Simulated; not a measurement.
Records of electronic-structure calculations.

```xyz
7
Lattice="2.985 0.000 0.000 -1.492 2.585 0.000 0.000 0.000 25.370" Properties=species:S:1:pos:R:3 subject="MoGe2N4 monolayer in a perpendicular field" method="plane-wave DFT, r2SCAN-D4, built-in PAW (and 10 further levels or steps)" program="unnamed code" settings_of_one_run="cutoff 500 eV, 18×18×1 k-mesh, smearing width 0.05 eV, 1 layers, stack MoGe2N4 monolayer, PAW set soft 2" cost="17 runs, 4 min in all on 8 threads of INTEL XEON PLATINUM 8581C at 2.30GHz (Emerald Rapids), shared host (the runs of this entry)" notes="The program’s warnings: xc potential rough in thin density. Across the functionals the thickness runs from 8.06 to 8.24 Å; those runs use a coarser k-mesh, so they are to be compared with each other. Semilocal functionals give gaps that are too small, and excitons are not included. Spin-orbit coupling is left out, which matters for the bands of elements this heavy. The outer anions sit over the metal atoms, one of several polytypes of such layers and not the lowest for every compound." gap_without_field="1.33 eV" ionisation_energy_upper_face="5.71 eV" electron_affinity_upper_face="4.37 eV" equivalent_conductor_thickness_atoms_held="8.14 Å" equivalent_conductor_thickness_lda="8.24 Å" equivalent_conductor_thickness_pbe="8.23 Å" equivalent_conductor_thickness_r2scan="8.14 Å" equivalent_conductor_thickness_hse06="8.06 Å"
N     0.000    0.000    9.000
Ge    0.000    1.723    9.609
N     0.000    1.723   11.469
Mo    0.000    0.000   12.685
N     0.000    1.723   13.901
Ge    0.000    1.723   15.761
N     0.000    0.000   16.370
```

[Logs are printed without paths, hosts, clocks, repeated set-up lines and the standing remarks that a program may print on its own settings, such as how far it seeks lower states.]

[Hosts, paths, dates, database ids (printed as entryN), source tags and the programs' standing remarks are cut or masked in the printed files.]

[Maps of the electrostatic potential energy from the program leave out the sawtooth potential of an applied field or a dipole correction, so their vacuum need not be flat; planar profiles and work functions include it.]
